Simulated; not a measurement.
## NbSi2: valence-band photoemission

Aim: the valence spectrum of NbSi2 from He I to hard X-rays, and which orbitals make each feature.

Method: DFT, PBE, plane-wave PAW, default files, scalar-relativistic, in the first sound run; inputs show where later runs differ.

Report form: the programs' logs are mostly left out.

### Step 1. Starting point

Symmetry: P6_222, No. 180, hexagonal system. Conventional cell: a = 4.819 Å, b = 4.819 Å, c = 6.592 Å, α = 90.00°, β = 90.00°, γ = 120.00°. Nb has 10 Si at 2.62 to 2.84 Å nearest. Si has 5 Si at 2.57 to 2.84 Å and 5 Nb at 2.62 to 2.84 Å nearest. Farther neighbours are not listed.

### Step 2. The base run

First the ground state, then the DOS by atom and shell, which the cross sections turn into spectra. The DOS is taken on a denser mesh than the density.

Input file input.yaml:

```yaml
crystal:
  lattice:
    - [4.819, 0.0, 0.0]
    - [-2.4095, 4.1733764208, 0.0]
    - [0.0, 0.0, 6.592]
  atoms:
    - { symbol: Nb, position: [0.0, 0.5, 0.1666666667] }
    - { symbol: Nb, position: [0.5, 0.5, 0.8333333333] }
    - { symbol: Nb, position: [0.5, 0.0, 0.5] }
    - { symbol: Si, position: [0.3198, 0.1599, 0.1666666667] }
    - { symbol: Si, position: [0.1599, 0.8401, 0.8333333333] }
    - { symbol: Si, position: [0.8401, 0.6802, 0.5] }
    - { symbol: Si, position: [0.6802, 0.8401, 0.1666666667] }
    - { symbol: Si, position: [0.8401, 0.1599, 0.8333333333] }
    - { symbol: Si, position: [0.1599, 0.3198, 0.5] }
kpoints:
  mp_grid: { grid: [12, 12, 6] }
  band_path:
    path:
      - [[0.0, 0.0, 0.0], [0.5, 0.0, 0.0], [0.333333, 0.333333, 0.0], [0.0, 0.0, 0.0], [0.0, 0.0, 0.5], [0.5, 0.0, 0.5], [0.333333, 0.333333, 0.5], [0.0, 0.0, 0.5]]
      - [[0.5, 0.0, 0.5], [0.5, 0.0, 0.0]]
      - [[0.333333, 0.333333, 0.5], [0.333333, 0.333333, 0.0]]
    npoints: 10
scf:
  occupations: { method: fermi_dirac, width: 0.05 }
  n_extra_bands: 22
hamiltonian:
  xc: pbe
  pseudopotentials: { kind: paw }
output:
  forces: true
  stress: true
  dos:
    projected: true
    de: 0.05
    e_range: [-30, 12]
    nscf_kmesh: { grid: [12, 12, 8] }
  fatbands: true
  write_density: true
  write_potential: true
  elf: true
  volumetric_format: npy
```

The run is started by

```console
dft run input.yaml --threads 2 --pin off --max-ram 4096MiB --backend cpu --events-out ev --progress --plain --runs-dir out
```

Wall time 95 s (2 threads of Arm Neoverse V2, shared host); peak memory 0.78 GiB; 3.2 min of CPU time.

This step gave:

| Quantity | Value |
| --- | --- |
| free energy | -17476.7399 eV |
| energy at zero smearing | -17476.7243 eV |
| smearing term TS | 0.03121 eV |
| Fermi energy | 14.35 eV |
| symmetry operations | 12 |
| pressure | 0.2237 GPa |
| zero of energy | Fermi level |
| share of occupied states in no projected shell | 0.0138 of the occupied states in the window |
| DOS at the Fermi level | 3.770 states/eV/cell |

Electronic bands along the path, in eV, zero at the Fermi level; # counts the bands kept:

| point | #17 | #18 | #19 | #20 | #21 | #22 | #23 | #24 |
| --- | --- | --- | --- | --- | --- | --- | --- | --- |
| Γ | -2.14 | -1.95 | -1.95 | -1.07 | 0.78 | 3.14 | 3.22 | 3.27 |
| halfway | -1.64 | -1.59 | -1.26 | -1.25 | 0.34 | 1.79 | 1.99 | 2.42 |
| M | -1.02 | -0.69 | -0.10 | 0.03 | 0.75 | 1.20 | 1.52 | 2.01 |
| halfway | -1.25 | -1.03 | 0.04 | 0.19 | 0.62 | 1.49 | 1.86 | 2.05 |
| K | -1.55 | -1.55 | 0.35 | 0.35 | 0.43 | 2.05 | 2.05 | 2.11 |
| halfway | -1.61 | -1.30 | -1.14 | -0.85 | 0.24 | 1.37 | 2.30 | 2.37 |
| Γ | -2.14 | -1.95 | -1.95 | -1.07 | 0.78 | 3.14 | 3.22 | 3.27 |
| halfway | -1.74 | -1.73 | -1.18 | -0.83 | 1.23 | 2.78 | 3.15 | 3.29 |
| A | -1.52 | -1.42 | -1.42 | 0.97 | 0.97 | 2.73 | 2.73 | 3.18 |
| halfway | -1.80 | -1.64 | -1.63 | 0.39 | 0.77 | 1.51 | 1.83 | 2.11 |
| L | -1.80 | -1.63 | -0.62 | -0.27 | 1.40 | 1.77 | 2.27 | 2.35 |
| halfway | -1.34 | -0.58 | -0.43 | -0.33 | 1.17 | 1.82 | 2.12 | 2.29 |
| H | -0.74 | -0.74 | -0.15 | -0.15 | 0.81 | 1.98 | 2.14 | 2.14 |
| halfway | -1.83 | -1.60 | -1.45 | 0.19 | 1.09 | 1.52 | 1.62 | 1.98 |
| A | -1.52 | -1.42 | -1.42 | 0.97 | 0.97 | 2.73 | 2.73 | 3.18 |
| jump to L | -1.80 | -1.63 | -0.62 | -0.27 | 1.40 | 1.77 | 2.27 | 2.35 |
| halfway | -1.08 | -0.89 | -0.71 | -0.14 | 1.08 | 1.54 | 1.80 | 2.01 |
| M | -1.02 | -0.69 | -0.10 | 0.03 | 0.75 | 1.20 | 1.52 | 2.01 |
| jump to H | -0.74 | -0.74 | -0.15 | -0.15 | 0.81 | 1.98 | 2.14 | 2.14 |
| halfway | -1.17 | -1.15 | 0.11 | 0.20 | 0.68 | 1.74 | 2.07 | 2.43 |
| K | -1.55 | -1.55 | 0.35 | 0.35 | 0.43 | 2.05 | 2.05 | 2.11 |

Of the projections kept (Nb s, Nb d, Si s, Si p, not projected), the largest for each band there; the rest of the weight can lie on other orbitals:

| point | #17 | #18 | #19 | #20 | #21 | #22 | #23 | #24 |
| --- | --- | --- | --- | --- | --- | --- | --- | --- |
| Γ | Si p 0.85 | Nb d 0.71 | Nb d 0.71 | Si p 0.68 | Nb d 0.85 | Nb d 0.67 | Si s 0.46 | Nb d 0.51 |
| M | Nb d 0.79 | Nb d 0.78 | Nb d 0.86 | Nb d 0.53 | Nb d 0.81 | Si p 0.49 | Si p 0.51 | Si p 0.43 |
| K | Nb d 0.59 | Nb d 0.59 | Nb d 0.74 | Nb d 0.74 | Nb d 0.88 | Nb d 0.47 | Nb d 0.47 | Nb d 0.83 |
| Γ | Si p 0.85 | Nb d 0.71 | Nb d 0.71 | Si p 0.68 | Nb d 0.85 | Nb d 0.67 | Si s 0.46 | Nb d 0.51 |
| A | Si p 0.87 | Si p 0.69 | Si p 0.69 | Nb d 0.83 | Nb d 0.83 | Si p 0.49 | Si p 0.49 | Nb d 0.77 |
| L | Nb d 0.62 | Si p 0.48 | Nb d 0.72 | Nb d 0.69 | Nb d 0.69 | Nb d 0.73 | Nb d 0.59 | Nb d 0.53 |

The DOS has structure finer than the step of the table below, so its rows give means over 1 eV, whole bins alone (the curve runs from -14.1 to 7.38 eV). Peaks (eV: height): total -2.4: 11.0, -2.1: 14.1, -1.9: 13.8, 3.7: 9.37; Nb 4d -2.4: 5.09, -2.1: 7.47, -1.9: 7.47, 2.1: 4.59; Si 3p -5.2: 3.78, -2.4: 4.98, -2.1: 5.78, -1.9: 5.59; Si 3s -8.4: 1.73, -7.3: 1.56, -6.7: 1.71, 3.3: 1.30; Nb 5s 3.7: 0.656, 4.4: 0.496, 5.5: 0.553, 6.4: 0.710.

* holds the states left over by the projection beside any projected weight of its own. Table of DOS by E, zero at the Fermi level; means over each step; values in states/eV/cell:

| E (eV) | total | Nb 4d | Si 3p | Si 3s | Nb 5s | Nb 5p* |
| --- | --- | --- | --- | --- | --- | --- |
| -13 | 0.0282 | 1.6e-4 | 9.2e-4 | 0.0138 | 0.0132 | 5.5e-5 |
| -12 | 0.714 | 0.0110 | 0.0931 | 0.358 | 0.245 | 0.00783 |
| -11 | 1.53 | 0.0748 | 0.373 | 0.811 | 0.242 | 0.0328 |
| -10 | 1.74 | 0.178 | 0.517 | 0.875 | 0.130 | 0.0389 |
| -9 | 2.12 | 0.368 | 0.664 | 0.958 | 0.0962 | 0.0380 |
| -8 | 2.08 | 0.453 | 0.621 | 0.903 | 0.0726 | 0.0291 |
| -7 | 2.51 | 0.537 | 0.694 | 1.12 | 0.111 | 0.0403 |
| -6 | 1.60 | 0.374 | 0.603 | 0.517 | 0.0772 | 0.0251 |
| -5 | 3.65 | 0.879 | 2.18 | 0.344 | 0.179 | 0.0609 |
| -4 | 3.49 | 1.03 | 1.89 | 0.328 | 0.173 | 0.0720 |
| -3 | 4.88 | 1.90 | 2.29 | 0.434 | 0.125 | 0.125 |
| -2 | 9.76 | 4.96 | 4.14 | 0.298 | 0.0718 | 0.286 |
| -1 | 3.64 | 2.24 | 1.11 | 0.151 | 0.0121 | 0.126 |
| 0 | 2.73 | 1.97 | 0.553 | 0.0851 | 0.0105 | 0.110 |
| 1 | 2.44 | 1.53 | 0.505 | 0.267 | 0.0237 | 0.120 |
| 2 | 5.38 | 2.79 | 1.53 | 0.672 | 0.0858 | 0.300 |
| 3 | 6.90 | 3.22 | 1.76 | 0.954 | 0.307 | 0.657 |
| 4 | 7.15 | 2.58 | 2.22 | 0.935 | 0.483 | 0.934 |
| 5 | 5.02 | 1.34 | 1.93 | 0.524 | 0.350 | 0.873 |
| 6 | 5.51 | 1.08 | 2.41 | 0.363 | 0.403 | 1.25 |

This run's widths, added to any smearing of the DOS itself: Gaussian 0.2 eV, Lorentzian 0.05 eV plus 0.05 an eV of depth. Intensity against binding energy, zero at the Fermi level; values in % of the maximum within 13 eV:

| binding energy (eV) | 21.2 eV | 60 eV | 1486.7 eV | 5950 eV |
| --- | --- | --- | --- | --- |
| -1 | 0.651 | 0.731 | 0.760 | 1.08 |
| 0 | 22.5 | 17.9 | 21.6 | 21.3 |
| 1 | 39.3 | 34.2 | 39.0 | 40.7 |
| 2 | 98.3 | 98.8 | 98.6 | 99.3 |
| 3 | 31.3 | 41.0 | 38.4 | 57.3 |
| 4 | 20.1 | 31.9 | 27.2 | 46.4 |
| 5 | 16.4 | 30.5 | 24.3 | 44.1 |
| 6 | 7.39 | 15.1 | 15.8 | 39.0 |
| 7 | 8.94 | 20.5 | 23.8 | 65.2 |
| 8 | 7.89 | 18.4 | 21.1 | 57.6 |
| 9 | 6.91 | 19.0 | 21.6 | 62.3 |
| 10 | 4.10 | 15.7 | 18.1 | 58.1 |
| 11 | 2.01 | 12.5 | 15.2 | 54.5 |
| 12 | - | 5.70 | 7.67 | 30.7 |
| 13 | - | 1.38 | 1.80 | 6.81 |
| 14 | - | 0.589 | 0.717 | 2.46 |

Maxima picked by a test of local sharpness, so broad peaks and shoulders can be missing; peaks within 0.45 eV of a curve's cut are left out. Valence peaks, by row:

| photon energy (eV) | binding energy (eV) | height (% of the maximum within 13 eV) | main shell | its share (%) |
| --- | --- | --- | --- | --- |
| 21.2 | 8.45 | 9.382 | Nb 4d | 85.45 |
| 21.2 | 7.3 | 9.8 | Nb 4d | 86.5 |
| 21.2 | 6.6 | 10.66 | Nb 4d | 86.7 |
| 21.2 | 5.15 | 17.04 | Nb 4d | 89.99 |
| 21.2 | 1.95 | 100 | Nb 4d | 96.82 |
| 21.2 | 0.15 | 34.46 | Nb 4d | 98.42 |
| 60 | 8.45 | 22.95 | Si 3s | 51.62 |
| 60 | 7.35 | 22.63 | Si 3s | 52.56 |
| 60 | 6.6 | 24.28 | Si 3s | 50.88 |
| 60 | 5.15 | 32 | Si 3p | 55.6 |
| 60 | 4.05 | 32.07 | Si 3p | 51.1 |
| 60 | 1.95 | 100 | Nb 4d | 58.94 |
| 60 | 0.15 | 27.31 | Nb 4d | 75.62 |
| 1487 | 10.75 | 15.85 | Si 3s | 78.3 |
| 1487 | 8.45 | 26.05 | Si 3s | 64.69 |
| 1487 | 7.35 | 26.29 | Si 3s | 64.36 |
| 1487 | 6.6 | 27.95 | Si 3s | 62.88 |
| 1487 | 5.15 | 25.28 | Nb 4d | 53.64 |
| 1487 | 1.95 | 100 | Nb 4d | 85.63 |
| 1487 | 0.15 | 33.05 | Nb 4d | 90.76 |
| 5950 | 10.85 | 55.56 | Si 3s | 79.63 |
| 5950 | 9.6 | 66.46 | Si 3s | 84.73 |
| 5950 | 8.5 | 72.53 | Si 3s | 82.94 |
| 5950 | 7.35 | 72.36 | Si 3s | 83.53 |
| 5950 | 6.65 | 76.63 | Si 3s | 82.01 |
| 5950 | 5.15 | 46.24 | Si 3s | 49.98 |
| 5950 | 4.8 | 43.97 | Si 3s | 50.45 |
| 5950 | 4 | 46.45 | Si 3s | 45.8 |
| 5950 | 2 | 100 | Nb 4d | 70.39 |
| 5950 | 0.15 | 32.48 | Nb 4d | 76.54 |

Shapes are the site's partial DOS without matrix elements, which overweights lines from ligand s bands. Table of intensity by emission energy less the core level's binding energy, zero at the Fermi level; read off at these points; values in % of the unpolarised maximum:

| emission energy less the core level's binding energy (eV) | Nb L-beta2 | Si K-beta | Si K-beta, E along x | Si K-beta, E along y | Si K-beta, E along z | Si L2,3 |
| --- | --- | --- | --- | --- | --- | --- |
| -14.0 | 1.85 | 1.11 | 1.07 | 1.07 | 1.19 | 3.04 |
| -13.0 | 2.54 | 2.01 | 1.93 | 1.93 | 2.16 | 9.27 |
| -12.0 | 3.80 | 4.95 | 4.76 | 4.76 | 5.33 | 36.1 |
| -11.0 | 6.08 | 10.4 | 9.66 | 9.66 | 11.8 | 70.3 |
| -10.0 | 9.61 | 15.3 | 13.7 | 13.7 | 18.5 | 85.1 |
| -9.0 | 14.0 | 19.3 | 18.1 | 18.1 | 21.9 | 94.8 |
| -8.0 | 17.7 | 20.1 | 19.1 | 19.1 | 22.1 | 91.2 |
| -7.0 | 21.0 | 21.8 | 21.8 | 21.8 | 22.0 | 99.9 |
| -6.0 | 25.5 | 29.2 | 31.0 | 31.0 | 25.6 | 58.3 |
| -5.0 | 34.7 | 54.2 | 56.0 | 56.0 | 50.7 | 37.5 |
| -4.0 | 48.8 | 58.3 | 59.7 | 59.7 | 55.6 | 36.4 |
| -3.0 | 75.5 | 73.0 | 72.5 | 72.5 | 74.1 | 43.5 |
| -2.1 | 99.4 | 99.8 | 97.6 | 97.6 | 104 | 33.5 |
| -2.0 | 99.9 | 98.8 | 97.2 | 97.2 | 102 | 31.9 |
| -1.0 | 77.6 | 44.2 | 46.8 | 46.8 | 38.9 | 16.8 |
| 0.0 | 42.9 | 14.7 | 15.8 | 15.8 | 11.7 | 5.34 |
| 1.0 | 18.8 | 3.97 | 4.11 | 4.11 | 3.56 | 0.747 |

Shapes are the site's partial DOS without matrix elements, which overweights lines from ligand s bands. Emission peaks, by row:

| line | energy (eV) | height (%) |
| --- | --- | --- |
| Nb L-beta2 | -1.95 | 100 |
| Si K-beta | -2.1 | 100 |
| Si K-beta, E along x | -2.05 | 97.71 |
| Si K-beta, E along y | -2.05 | 97.71 |
| Si K-beta, E along z | -2.2 | 105.3 |
| Si L2,3 | -8.6 | 96.7 |
| Si L2,3 | -6.95 | 100 |
| Si L2,3 | -2.95 | 43.54 |

Valence density in the ab plane at fractional z = 0.167, with atoms of Nb and Si within 0.2 Å of it. It is the smooth field of the valence electrons, not physical close to the nuclei.

Ten even steps from '_' (0.1 e/Å³) to '@' (5.0 e/Å³), each cell a mean:
```
____________________________
____________________________
____________________________
__....______________________
==++--..__________________..
@@@@++..________________::**
@@@@==________________..++@@
@@**..________________::##@@
++::__________________::**##
..____________________..::::
____________________________
____________________________
____________________________
____________________________
```
Columns run along a (4.8 Å), rows up along b (4.8 Å). Atoms in or near the plane, at fractional coordinates: Nb at (0.00, 0.50), Si at (0.32, 0.16), Si at (0.68, 0.84).

Electrostatic potential energy in the ab plane at fractional z = 0.167, with atoms of Nb and Si within 0.2 Å of it. With pseudopotentials it is smooth inside the atoms' cores, unlike the true potential.

Values in eV, 14 rows by 14 columns, each cell a mean:
```
 13  10   5   3   7  12  14  10  -5 -29 -38 -29  -5  10
 14  13  11  11  13  14  12  -1 -29 -49 -49 -30  -2  12
 13  10  10  11  13  14   8 -12 -40 -51 -41 -15   7  13
  3  -2  -1   6  12  12   6 -14 -33 -34 -17   4  11  10
-26 -33 -21  -2  10  12   8  -2  -9  -4   7  11   8  -6
-57 -56 -33  -3  11  14  12   9   9  11  13   8 -10 -40
-59 -55 -26   3  13  14  14  13  14  14  11  -2 -34 -58
-58 -40  -8  10  13  13  12  12  14  14   8 -13 -46 -59
-35 -10   7  12   9   3   2   7  12  12   6 -14 -39 -48
 -1   9  11   5 -12 -25 -19  -2  10  12   8  -3 -13 -13
 12  12   5 -18 -41 -46 -30  -3  11  14  11   8   6   8
 14  10  -8 -37 -53 -47 -23   3  13  14  13  12  12  13
 13   6 -17 -40 -45 -30  -4  10  14  12   9   8  10  12
 12   6 -10 -24 -20  -2  10  13  11   2  -8  -8   2  10
```
Columns run along a (4.8 Å; values clipped at the 3rd and 97th percentile), rows up along b (4.8 Å). Atoms in or near the plane, at fractional coordinates: Nb at (0.00, 0.50), Si at (0.32, 0.16), Si at (0.68, 0.84).

ELF in the ab plane at fractional z = 0.167, with atoms of Nb and Si within 0.2 Å of it. It is the smooth field of the valence electrons, not physical close to the nuclei.

Ten even steps from '_' (0.18) to '@' (0.74), each cell a mean:
```
##%%@@@@%%**++****--::--##%%
****##**++==**##--::::--%%%%
::........==%%##::----##@@++
..::::____**@@##::::##@@**..
%%@@##::__**@@##**##%%++..--
##@@@@::__==********==..==@@
..%%%%....========--__::%%**
**@@--__==++++++++::__++@@**
@@==..++%%####%%##--__++@@@@
....++@@##==++@@%%--__::++++
..++@@##::..==%%%%--________
++%%##::--::==%%**----======
##%%++::::--****++**%%@@@@##
##%%##****##**++**%%%%%%@@%%
```
Columns run along a (4.8 Å), rows up along b (4.8 Å). Atoms in or near the plane, at fractional coordinates: Nb at (0.00, 0.50), Si at (0.32, 0.16), Si at (0.68, 0.84).

The spectra weight each projected shell by its atomic cross section (Dirac–Hartree–Slater) and angular factor, for linear light with the analyser at 10° from the polarisation. Broadening, on top of any smearing of the DOS itself: a Gaussian of 0.2 eV and a Lorentzian of 0.05 eV plus 0.05 times the binding energy (full widths), Fermi edge at 77 K. Curves are cut 10 eV under the photon energy, above any shell that the free atom's threshold puts out of reach, or at the lower edge of the window: 11.2 eV at 21.2 eV, 14.2 eV at 60 eV, 14.2 eV at 1486.7 eV and 14.2 eV at 5950 eV. A star in tables and legends marks shells that hold the states left over by the projection (1.4 % of the filled ones), a stand-in for orbitals that the files don't project on. Dipole terms alone, which is rough above 3 keV; no background, satellites or final-state effects.

How the area divides among the shells (%):

| shell | 21.2 eV | 60 eV | 1486.7 eV | 5950 eV |
| --- | --- | --- | --- | --- |
| Nb 5s | 0.1 | 0.8 | 2.6 | 10.7 |
| Nb 4d | 93.8 | 40.3 | 56.8 | 24.7 |
| Si 3s | 2.3 | 23.4 | 32.3 | 60.7 |
| Si 3p | 3.6 | 35.4 | 7.8 | 2.9 |

At the Fermi level the DOS is 3.77 states/eV a cell, and on the broadened curves Nb 4d holds 71 % of the total there.

### Step 3. With spin–orbit coupling

This step: DFT, PBE, plane-wave PAW, default files, with spin-orbit coupling.

Spin–orbit coupling splits and shifts levels of heavy atoms, so the bands are solved again with spinors.

Edit input.yaml of step 2 so:

```diff
@@ -25,6 +25,6 @@
   occupations: { method: fermi_dirac, width: 0.05 }
-  n_extra_bands: 22
+  n_extra_bands: 44
 hamiltonian:
   xc: pbe
-  pseudopotentials: { kind: paw }
+  pseudopotentials: { kind: paw_fr }
 output:
@@ -37,6 +37,6 @@
     nscf_kmesh: { grid: [12, 12, 8] }
+    method: { smearing: { sigma: 0.08, scheme: gaussian } }
   fatbands: true
-  write_density: true
-  write_potential: true
-  elf: true
-  volumetric_format: npy
+magnetization:
+  noncollinear: true
+  spin_orbit: true
```

Wall time 12 min (2 threads); peak memory 2.1 GiB.

The run was cut off at the time limit after its SCF cycle had converged; no result of it is taken.

(Continued in part 2 of 2.)

[Logs are printed without paths, hosts, clocks, repeated set-up lines and the standing remarks that a program may print on its own settings, such as how far it seeks lower states.]

[Hosts, paths, dates, database ids (printed as entryN), source tags and the programs' standing remarks are cut or masked in the printed files.]

[Maps of the electrostatic potential energy from the program leave out the sawtooth potential of an applied field or a dipole correction, so their vacuum need not be flat; work functions include it.]

[Peak lists hold at most the 14 tallest peaks of each spectrum; further lines can be left out.]
